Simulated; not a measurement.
## BiPd (P6_3/mmc): electron–phonon coupling and resistivity

How good a conductor is BiPd (P6_3/mmc) when only phonons scatter, and how much computing does the answer need?

Main program and level: unnamed code; DFT PBEsol, scalar-relativistic, plane waves, PAW.

## Step 1: The structure

Symmetry: P6_3/mmc, No. 194, hexagonal system. Conventional cell: a = 4.230 Å, b = 4.230 Å, c = 5.690 Å, α = 90.00°, β = 90.00°, γ = 120.00°. Nearest to Bi lie 6 Pd at 2.83 Å. Pd has 6 Bi at 2.83 Å and 2 Pd at 2.85 Å nearest. Farther neighbours are not listed.

## Step 2: Relaxation

Lattice constant and positions set the bands and the force constants, so the cell is relaxed first.

Contents of input.yaml:

```yaml
crystal:
  lattice:
    - [4.23, 0.0, 0.0]
    - [-2.115, 3.663287458, 0.0]
    - [0.0, 0.0, 5.69]
  atoms:
    - { symbol: Bi, position: [0.3333333333, 0.6666666667, 0.25] }
    - { symbol: Bi, position: [0.6666666667, 0.3333333333, 0.75] }
    - { symbol: Pd, position: [0.0, 0.0, 0.0] }
    - { symbol: Pd, position: [0.0, 0.0, 0.5] }
kpoints:
  mp_grid: { grid: [9, 9, 6] }
hamiltonian:
  xc: pbesol
scf:
  occupations: { method: gaussian, width: 0.1 }
output:
  forces: true
  stress: true
  eigenvalues: true
relax:
  adjacent_minimum: "off"
  f_tol: 0.005
  max_steps: 80
  cell: { stress_tol: 0.05 }
```

Started as:

```console
$ dft run input.yaml --threads 8 --pin off --max-ram 16384MiB --backend cpu --events-out ev --progress --plain --runs-dir out
```

Numbers of over 12 decimals in the logs are rounded to 6 here.

What it wrote:

```text
Engine: dft, aarch64-unknown-linux-gnu
Pseudopotentials: kind: paw
Pseudopotential: Bi, paw, valence charge 15, recommended cutoff 420 eV (normal), Bi.paw
Pseudopotential: Pd, paw, valence charge 18, recommended cutoff 420 eV (normal), Pd.paw
Functional definition: PBEsol
  exchange = pbesol_x
  correlation = pbesol_c
Crystal: 4 atoms, lattice volume = 88.171 Å³
Basis set: ecut = 420 eV, 1705 PW (Γ), exchange–correlation on 60×60×80 points (8 copies of the dense FFT grid, shifted against one another)
Bands: 40, of which v1, the nominal top of the filled ones, is band 33 counted from 1 (32 counted from 0)
Symmetry: 24 space group operations
Space group: P63/mmc (ITA 194), of the structure as read, at distance tolerance 4.5e-5 Å
k-points: 48 of 486
Non-local potential: Bi, projectors of the file, l = 0: 2, l = 1: 2, l = 2: 2, l = 3: 2
Non-local potential: Pd, projectors of the file, l = 0: 2, l = 1: 2, l = 2: 2, l = 3: 1
PAW form: soft (Blöchl's): semilocal exchange-correlation on the pseudo side does not see the compensation charge
PAW frozen core: Bi, regenerated for the run's functional, and the local potential with it (the file was generated under x = pbe(κ = 0.804, μ = 0.219515), c = pbe(β = 0.066725))
PAW frozen core: Pd, regenerated for the run's functional, and the local potential with it (the file was generated under x = pbe(κ = 0.804, μ = 0.219515), c = pbe(β = 0.066725))
PAW one-centre angular grid: Bi, 590 points (default); XC on 64 Gauss nodes
PAW one-centre angular grid: Pd, 590 points (default); XC on 64 Gauss nodes
Initial density: superposition of atomic densities (neutral atoms: chi_scale 0, normalization atom), corrected by the library's trained network
Initial wavefunctions: pseudopotential atomic-orbital guess
Functional: x = pbesol(κ = 0.804, μ = 0.123457), c = pbesol(β = 0.046)
SCF iter   1: F=—  HF=-38298.603169 eV  |F-HF|=—  |Δ(HF+E_count)|=         —  Δρ=7.48e-3  dr2=5.49e-2  ethr=1.77e-3  ⟨swp⟩=6.6  Hψ=7688  notcnv=0  defer=9
preconditioner: auto → LDOS  [metal: Δε(μ)=0.108 eV  Ē_g=15.824 eV  σ=0.100 eV  W_gap=0.46  n_scr=22 (ndim 8)  ℏωp=28.0 eV  f_vac=0.015  D(μ)=2.70/eV (n_scr^D=22)  β→1.0]
SCF iter   2: F=—  HF=-38298.598845 eV  |F-HF|=—  |Δ(HF+E_count)|=   4.32e-3  Δρ=5.30e-3  dr2=1.96e-2  ethr=8.32e-5  ⟨swp⟩=2.0  Hψ=3992  notcnv=0  defer=61
SCF iter   3: F=—  HF=-38298.593580 eV  |F-HF|=—  |Δ(HF+E_count)|=   5.27e-3  Δρ=7.54e-4  dr2=6.14e-4  ethr=2.97e-5  ⟨swp⟩=2.0  Hψ=3298  notcnv=0  defer=61
SCF iter   4: F=—  HF=-38298.593481 eV  |F-HF|=—  |Δ(HF+E_count)|=   9.90e-5  Δρ=7.77e-5  dr2=7.54e-6  ethr=9.30e-7  ⟨swp⟩=2.0  Hψ=2323  notcnv=0  defer=61
SCF iter   5: F=—  HF=-38298.593447 eV  |F-HF|=—  |Δ(HF+E_count)|=   3.38e-5  Δρ=1.80e-5  dr2=1.77e-7  ethr=1.14e-8  ⟨swp⟩=2.0  Hψ=2457  notcnv=0  defer=61
SCF iter   6: F=-38298.593447 eV  HF=-38298.593447 eV  |F-HF|=1.12e-9  |Δ(HF+E_count)|=   2.74e-8  Δρ=3.50e-6  dr2=5.73e-9  ethr=1.52e-10  ⟨swp⟩=9.8  Hψ=9347  notcnv=0
SCF 1 converged in 6 iterations: F = -38298.593447 eV  dr2 = 5.73e-9
  greatest PAW one-centre occupation: 0.999 electrons in one spin orbital (limit 2), on the Pd atom at site 3 (counted from 0), in its partial waves of l = 0
relax step   1: F+E_penalty+E_count = -38298.59344737 eV  Δ(F+E_penalty+E_count) = +0.000e0 eV  max|allowed force component| = 3.701e-17 eV/Å  Δτ_max = 0.0000 Å  P = +0.195 GPa  Ω = 88.171 Å³  (6 SCF iters, dr2 threshold 1.00e-7 eV, accepted)
Crystal: 4 atoms, lattice volume = 88.628 Å³
Basis set: ecut = 420 eV, 1741 PW (Γ), exchange–correlation on 60×60×80 points (8 copies of the dense FFT grid, shifted against one another)
Initial density: handed on by an earlier stage of this run
Initial wavefunctions: those handed on with the density
iter 1 solved again at ethr=1.14e-6 eV; its pass at ethr=3.10e-3 eV (dr2=7.52e-4 eV) is discarded
SCF iter   1: F=—  HF=-38298.596227 eV  |F-HF|=—  |Δ(HF+E_count)|=         —  Δρ=1.36e-3  dr2=8.98e-4  ethr=1.14e-6  ⟨swp⟩=2.0  Hψ=10154  notcnv=0
preconditioner: auto → LDOS  [metal: Δε(μ)=0.014 eV  Ē_g=15.824 eV  σ=0.100 eV  W_gap=0.08  n_scr=22 (ndim 8)  ℏωp=27.9 eV  f_vac=0.013  D(μ)=2.71/eV (n_scr^D=22)  β→1.0]
SCF iter   2: F=—  HF=-38298.596007 eV  |F-HF|=—  |Δ(HF+E_count)|=   2.21e-4  Δρ=3.66e-4  dr2=5.22e-5  ethr=1.14e-6  ⟨swp⟩=2.1  Hψ=3339  notcnv=0
SCF iter   3: F=—  HF=-38298.595985 eV  |F-HF|=—  |Δ(HF+E_count)|=   2.14e-5  Δρ=1.25e-4  dr2=9.97e-6  ethr=7.90e-8  ⟨swp⟩=2.0  Hψ=3501  notcnv=0
SCF iter   4: F=—  HF=-38298.595983 eV  |F-HF|=—  |Δ(HF+E_count)|=   2.11e-6  Δρ=5.05e-5  dr2=9.66e-7  ethr=1.51e-8  ⟨swp⟩=2.0  Hψ=2464  notcnv=0
SCF iter   5: F=-38298.595983 eV  HF=-38298.595983 eV  |F-HF|=4.01e-8  |Δ(HF+E_count)|=   3.78e-7  Δρ=1.11e-5  dr2=6.54e-8  ethr=6.06e-10  ⟨swp⟩=6.1  Hψ=7366  notcnv=0
SCF 2 converged in 5 iterations: F = -38298.595983 eV  dr2 = 6.54e-8
relax step   2: F+E_penalty+E_count = -38298.59598280 eV  Δ(F+E_penalty+E_count) = -2.535e-3 eV  max|allowed force component| = 4.626e-17 eV/Å  Δτ_max = 0.0000 Å  P = -0.353 GPa  Ω = 88.628 Å³  energy of the carried Pulay correction = -1.236e-4 eV  (5 SCF iters, dr2 threshold 4.00e-7 eV, accepted)
Crystal: 4 atoms, lattice volume = 88.015 Å³
Basis set: ecut = 420 eV, 1729 PW (Γ), exchange–correlation on 60×60×80 points (8 copies of the dense FFT grid, shifted against one another)
iter 1 solved again at ethr=3.21e-6 eV; its pass at ethr=3.10e-3 eV (dr2=2.12e-3 eV) is discarded
SCF iter   1: F=—  HF=-38298.596382 eV  |F-HF|=—  |Δ(HF+E_count)|=         —  Δρ=1.42e-3  dr2=1.77e-3  ethr=3.21e-6  ⟨swp⟩=2.1  Hψ=9465  notcnv=0
preconditioner: auto → LDOS  [metal: Δε(μ)=0.020 eV  Ē_g=15.866 eV  σ=0.100 eV  W_gap=0.11  n_scr=22 (ndim 8)  ℏωp=28.0 eV  f_vac=0.013  D(μ)=2.73/eV (n_scr^D=22)  β→1.0]
SCF iter   2: F=—  HF=-38298.596095 eV  |F-HF|=—  |Δ(HF+E_count)|=   2.86e-4  Δρ=6.04e-4  dr2=2.25e-4  ethr=2.69e-6  ⟨swp⟩=2.0  Hψ=2473  notcnv=0
SCF iter   3: F=—  HF=-38298.596053 eV  |F-HF|=—  |Δ(HF+E_count)|=   4.20e-5  Δρ=2.05e-4  dr2=3.63e-5  ethr=3.41e-7  ⟨swp⟩=2.0  Hψ=3456  notcnv=0
SCF iter   4: F=—  HF=-38298.596046 eV  |F-HF|=—  |Δ(HF+E_count)|=   7.33e-6  Δρ=4.22e-5  dr2=1.56e-6  ethr=5.50e-8  ⟨swp⟩=2.0  Hψ=2392  notcnv=0
SCF iter   5: F=-38298.596046 eV  HF=-38298.596046 eV  |F-HF|=1.15e-8  |Δ(HF+E_count)|=   2.42e-7  Δρ=5.87e-6  dr2=2.58e-8  ethr=6.06e-10  ⟨swp⟩=6.4  Hψ=8500  notcnv=0
SCF 3 converged in 5 iterations: F = -38298.596046 eV  dr2 = 2.58e-8
  greatest PAW one-centre occupation: 0.999 electrons in one spin orbital (limit 2), on the Pd atom at site 2 (counted from 0), in its partial waves of l = 0
relax step   3: F+E_penalty+E_count = -38298.59604574 eV  Δ(F+E_penalty+E_count) = -6.294e-5 eV  max|allowed force component| = 3.701e-17 eV/Å  Δτ_max = 0.0000 Å  P = +0.373 GPa  Ω = 88.015 Å³  energy of the carried Pulay correction = +3.930e-5 eV  (5 SCF iters, dr2 threshold 4.00e-7 eV, rejected (line search))
[...]
relax step   4: F+E_penalty+E_count = -38298.59657448 eV  Δ(F+E_penalty+E_count) = -5.917e-4 eV  max|allowed force component| = 3.701e-17 eV/Å  Δτ_max = 0.0000 Å  P = -0.004 GPa  Ω = 88.329 Å³  energy of the carried Pulay correction = -4.423e-5 eV  (7 SCF iters, accepted)
Initial wavefunctions: pseudopotential atomic-orbital guess (no wavefunctions were taken with the density)
iter 1 solved again at ethr=3.69e-8 eV; its pass at ethr=3.10e-3 eV (dr2=2.44e-5 eV) is discarded
SCF iter   1: F=—  HF=-38298.596564 eV  |F-HF|=—  |Δ(HF+E_count)|=         —  Δρ=9.78e-5  dr2=2.15e-7  ethr=3.69e-8  ⟨swp⟩=3.9  Hψ=13557  notcnv=0
preconditioner: auto → LDOS  [metal: Δε(μ)=0.021 eV  Ē_g=15.847 eV  σ=0.100 eV  W_gap=0.12  n_scr=22 (ndim 8)  ℏωp=27.9 eV  f_vac=0.013  D(μ)=2.72/eV (n_scr^D=22)  β→1.0]
SCF iter   2: F=—  HF=-38298.596603 eV  |F-HF|=—  |Δ(HF+E_count)|=   3.87e-5  Δρ=4.61e-6  dr2=6.09e-9  ethr=3.26e-10  ⟨swp⟩=2.0  Hψ=3405  notcnv=0
SCF iter   3: F=—  HF=-38298.596603 eV  |F-HF|=—  |Δ(HF+E_count)|=   2.26e-9  Δρ=1.54e-6  dr2=8.75e-10  ethr=9.23e-12  ⟨swp⟩=2.0  Hψ=3502  notcnv=0
SCF iter   4: F=-38298.596603 eV  HF=-38298.596603 eV  |F-HF|=4.37e-11  |Δ(HF+E_count)|=  4.00e-10  Δρ=3.28e-7  dr2=3.89e-11  ethr=1.00e-12  ⟨swp⟩=4.5  Hψ=9662  notcnv=0
SCF 5 converged in 4 iterations: F = -38298.596603 eV  dr2 = 3.89e-11
relax step   5: F+E_penalty+E_count = -38298.59660258 eV  Δ(F+E_penalty+E_count) = -2.810e-5 eV  max|allowed force component| = 3.701e-17 eV/Å  Δτ_max = 0.0000 Å  P = -0.005 GPa  Ω = 88.329 Å³  stress off target by 1.12e-2 GPa  SCF on the basis re-selected at this cell (its energy is not comparable with the rows above)  (4 SCF iters)
basis re-selected at this cell: Δ(F+E_penalty+E_count) = -2.810e-5 eV, ΔP = -0.001 GPa vs the last step (what re-selecting the basis moved, of the pressure what is left beyond the Pulay correction that the steps carried, after the strain that the cell walked since its last selection, with what the two solves' SCF thresholds leave and, on support functions, any second-order correction that the steps lacked; it is no m [...]
SCF converged after 4 iterations
Free energy (F): -38298.596603 eV
Harris-Foulkes:  -38298.596603 eV  (|F-HF|=4.37e-11)
Internal energy: -38298.583023 eV  (E = F + TS)
E sigma→0 (E₀):  -38298.589813 eV
Entropy (-TS):   -0.013580 eV (-3.395 meV/atom)
Fermi energy:    14.868411 eV
--- Per-component energies (eV) ---
  E_band       = -536.682823
  E_kinetic    = 1638.467723
  E_local      = -7450.959413  (includes V_loc(G=0)·N_el)
  E_nonlocal   = 1564.835436
  E_hartree    = 2831.454978
  E_xc         = -636.475998
  E_vxc        = -711.705942  (∫ρ·V_xc dr)
  E_paw        = -28393.148348  (= ΣΔE_a)
  E_vpaw       = -1240.230476  (= ΣTr[D̂ρ^β])
  E_aug_tail   = -0.000482  (compensation charges beyond the density's cutoff)
  E_ewald      = -7853.541472
  E_core_change = 0.784553  (= ΣΔE_core)
  E_smearing   = -0.013580  (= −TS)
  E_closure    = -0.000000  (closes the sum)
  Σ components = -38298.596603   (vs F -38298.596603, Δ=0.00e0)
--- Forces (eV/Å), atoms counted from 1 ---
  atom   1  Bi     0.00000000    -0.00000000     0.00000000
  atom   2  Bi    -0.00000000     0.00000000     0.00000000
  atom   3  Pd     0.00000000     0.00000000    -0.00000000
  atom   4  Pd    -0.00000000     0.00000000     0.00000000
  max |Σ_I F_I| component: 9.25e-18 eV/Å
--- Stress (GPa, compression-positive) ---
       -0.001612       0.000000       0.000000
        0.000000      -0.001612       0.000000
        0.000000       0.000000      -0.011192
  P = ⅓ Tr σ = -0.0048 GPa (-0.048 kbar)
--- Band table (eV; the first three rows and the last of 48) ---
  k-point 0: bands = [... 29 lower, 12.9034, 15.0358, 15.7235, 15.7235, 17.7293, 17.9844, 17.9844, 18.0150, ... 3 higher]
  k-point 1: bands = [... 29 lower, 12.7153, 14.6706, 16.0135, 16.0135, 16.6792, 17.9183, 17.9183, 18.1282, ... 3 higher]
  k-point 2: bands = [... 29 lower, 12.3534, 14.0491, 15.1622, 16.6362, 16.6362, 17.6922, 17.6922, 19.0334, ... 3 higher]
  k-point 47: bands = [... 29 lower, 12.0544, 12.7649, 12.7649, 13.3211, 13.3211, 19.0217, 19.0217, 21.1907, ... 3 higher]
--- Relaxed structure (4 steps of the walk, 3 accepted, 1 SCFs on fresh bases) ---
  F+E_penalty+E_count = -38298.59660258 eV   max|allowed force component| = 3.701e-17 eV/Å   (the final SCF, on the basis selected at the relaxed cell)
  cell:  # Å, volume = 88.3290 Å³
    - [4.258221, 0.0, 0.0]
    - [-2.129110, 3.687727, 0.0]
    - [0.0, 0.0, 5.624920]
  atoms:
    - { symbol: Bi, position: [0.333333, 0.666667, 0.250000] }
    - { symbol: Bi, position: [0.666667, 0.333333, 0.750000] }
    - { symbol: Pd, position: [0, 0, 0] }
    - { symbol: Pd, position: [0, 0, 0.500000] }
```

Run time: 5.3 s. Hardware: 8 threads of Arm Neoverse V2, shared host; peak memory 0.56 GiB; 37 s of CPU time.

Step by step:

```csv
step,energy less that of the first step (eV),largest force component (eV/Å),pressure (GPa),volume (Å³)
1,0.0000,0.0000,0.19,88.17
2,-0.0025,0.0000,-0.35,88.63
3,-0.0026,0.0000,0.37,88.02
4,-0.0031,0.0000,0.00,88.33
5*,-0.0032,0.0000,0.00,88.33
```

Relaxation steps marked * repeat the geometry before them on a plane-wave basis chosen anew for their cell, so energy and pressure can jump there. Relaxation step 3 was tried and not accepted.

Forces are held to the 24 operations that the run works with; a distortion that breaks them can't arise in this run.

```csv
"conventional cell, symmetrised",before,after,change
a (Å),4.230,4.258,+0.7 %
b (Å),4.230,4.258,+0.7 %
c (Å),5.690,5.625,-1.1 %
volume (Å³/atom),22.04,22.08,+0.2 %
```

The relaxed structure:

```cif
data_structure
_symmetry_space_group_name_H-M 'P 1'
_symmetry_Int_Tables_number 1
_cell_length_a 4.2582
_cell_length_b 4.2582
_cell_length_c 5.6249
_cell_angle_alpha 90.000
_cell_angle_beta 90.000
_cell_angle_gamma 120.000
_cell_volume 88.33
loop_
_atom_site_label
_atom_site_type_symbol
_atom_site_fract_x
_atom_site_fract_y
_atom_site_fract_z
_atom_site_occupancy
Bi1 Bi 0.33333 0.66667 0.25000 1
Bi2 Bi 0.66667 0.33333 0.75000 1
Pd3 Pd 0.00000 0.00000 0.00000 1
Pd4 Pd 0.00000 0.00000 0.50000 1
```

This step gave:

* pressure: -0.004806 GPa
* volume per atom: 22.08 Å³
* metallic on mesh: yes
* gap on the k-mesh: 0 eV

The largest force is now zero by symmetry and the largest stress component 0.011 GPa.

## Step 3: Tight relaxation

No force is left; the cell is relaxed once more with another smearing and tight thresholds.

Contents of input.yaml:

```yaml
crystal:
  lattice:
    - [4.2582207729, 0.0, 0.0]
    - [-2.1291103865, 3.6877273643, 0.0]
    - [0.0, 0.0, 5.6249195665]
  atoms:
    - { symbol: Bi, position: [0.3333333333, 0.6666666667, 0.25] }
    - { symbol: Bi, position: [0.6666666667, 0.3333333333, 0.75] }
    - { symbol: Pd, position: [0.0, 0.0, 0.0] }
    - { symbol: Pd, position: [0.0, 0.0, 0.5] }
kpoints:
  mp_grid: { grid: [9, 9, 6] }
hamiltonian:
  xc: pbesol
scf:
  occupations: { method: methfessel_paxton, width: 0.2 }
output:
  forces: true
  stress: true
  eigenvalues: true
relax:
  adjacent_minimum: "off"
  f_tol: 0.001
  max_steps: 60
  cell: { stress_tol: 0.01 }
```

What it wrote:

```text
[the first part of the log is left out]
  E_aug_tail   = -0.000484  (compensation charges beyond the density's cutoff)
  E_ewald      = -7854.322571
  E_core_change = 0.784553  (= ΣΔE_core)
  E_smearing   = -0.001123  (= −TS)
  E_closure    = -0.000000  (closes the sum)
  Σ components = -38298.591671   (vs F -38298.591671, Δ=0.00e0)
[...]
--- Stress (GPa, compression-positive) ---
       -0.000486      -0.000000      -0.000000
       -0.000000      -0.000486      -0.000000
       -0.000000      -0.000000       0.002021
  P = ⅓ Tr σ = 0.0003 GPa (0.003 kbar)
--- Band table (eV; the first three rows and the last of 48) ---
[...]
--- Relaxed structure (3 steps of the walk, 2 accepted, 1 SCFs on fresh bases) ---
[...]
cell:  # Å, volume = 88.3041 Å³
    - [4.257654, 2.8863610576742707e-11, 0]
    - [-2.128827, 3.687237, 0]
    - [0, 0, 5.624828]
  atoms:
    - { symbol: Bi, position: [0.333333, 0.666667, 0.25] }
    - { symbol: Bi, position: [0.666667, 0.333333, 0.750000] }
    - { symbol: Pd, position: [0, 0, 0] }
    - { symbol: Pd, position: [0, 0, 0.5] }
```

Run time: 4.5 s. Hardware: 8 threads; peak memory 0.56 GiB.

Little changed from the start: no atom moved by 0.005 Å and no cell edge by 0.1 %.

This step gave:

```
pressure : 3.50e-4 GPa
```

The largest force is now zero by symmetry and the largest stress component 0.0020 GPa, small enough for phonons.

[end of part 1 of 3]

[Logs are printed without paths, hosts, clocks, repeated set-up lines and the standing remarks that a program may print on its own settings, such as how far it seeks lower states.]

[Hosts, paths, dates, database ids (printed as entryN), source tags and the programs' standing remarks are cut or masked in the printed files.]
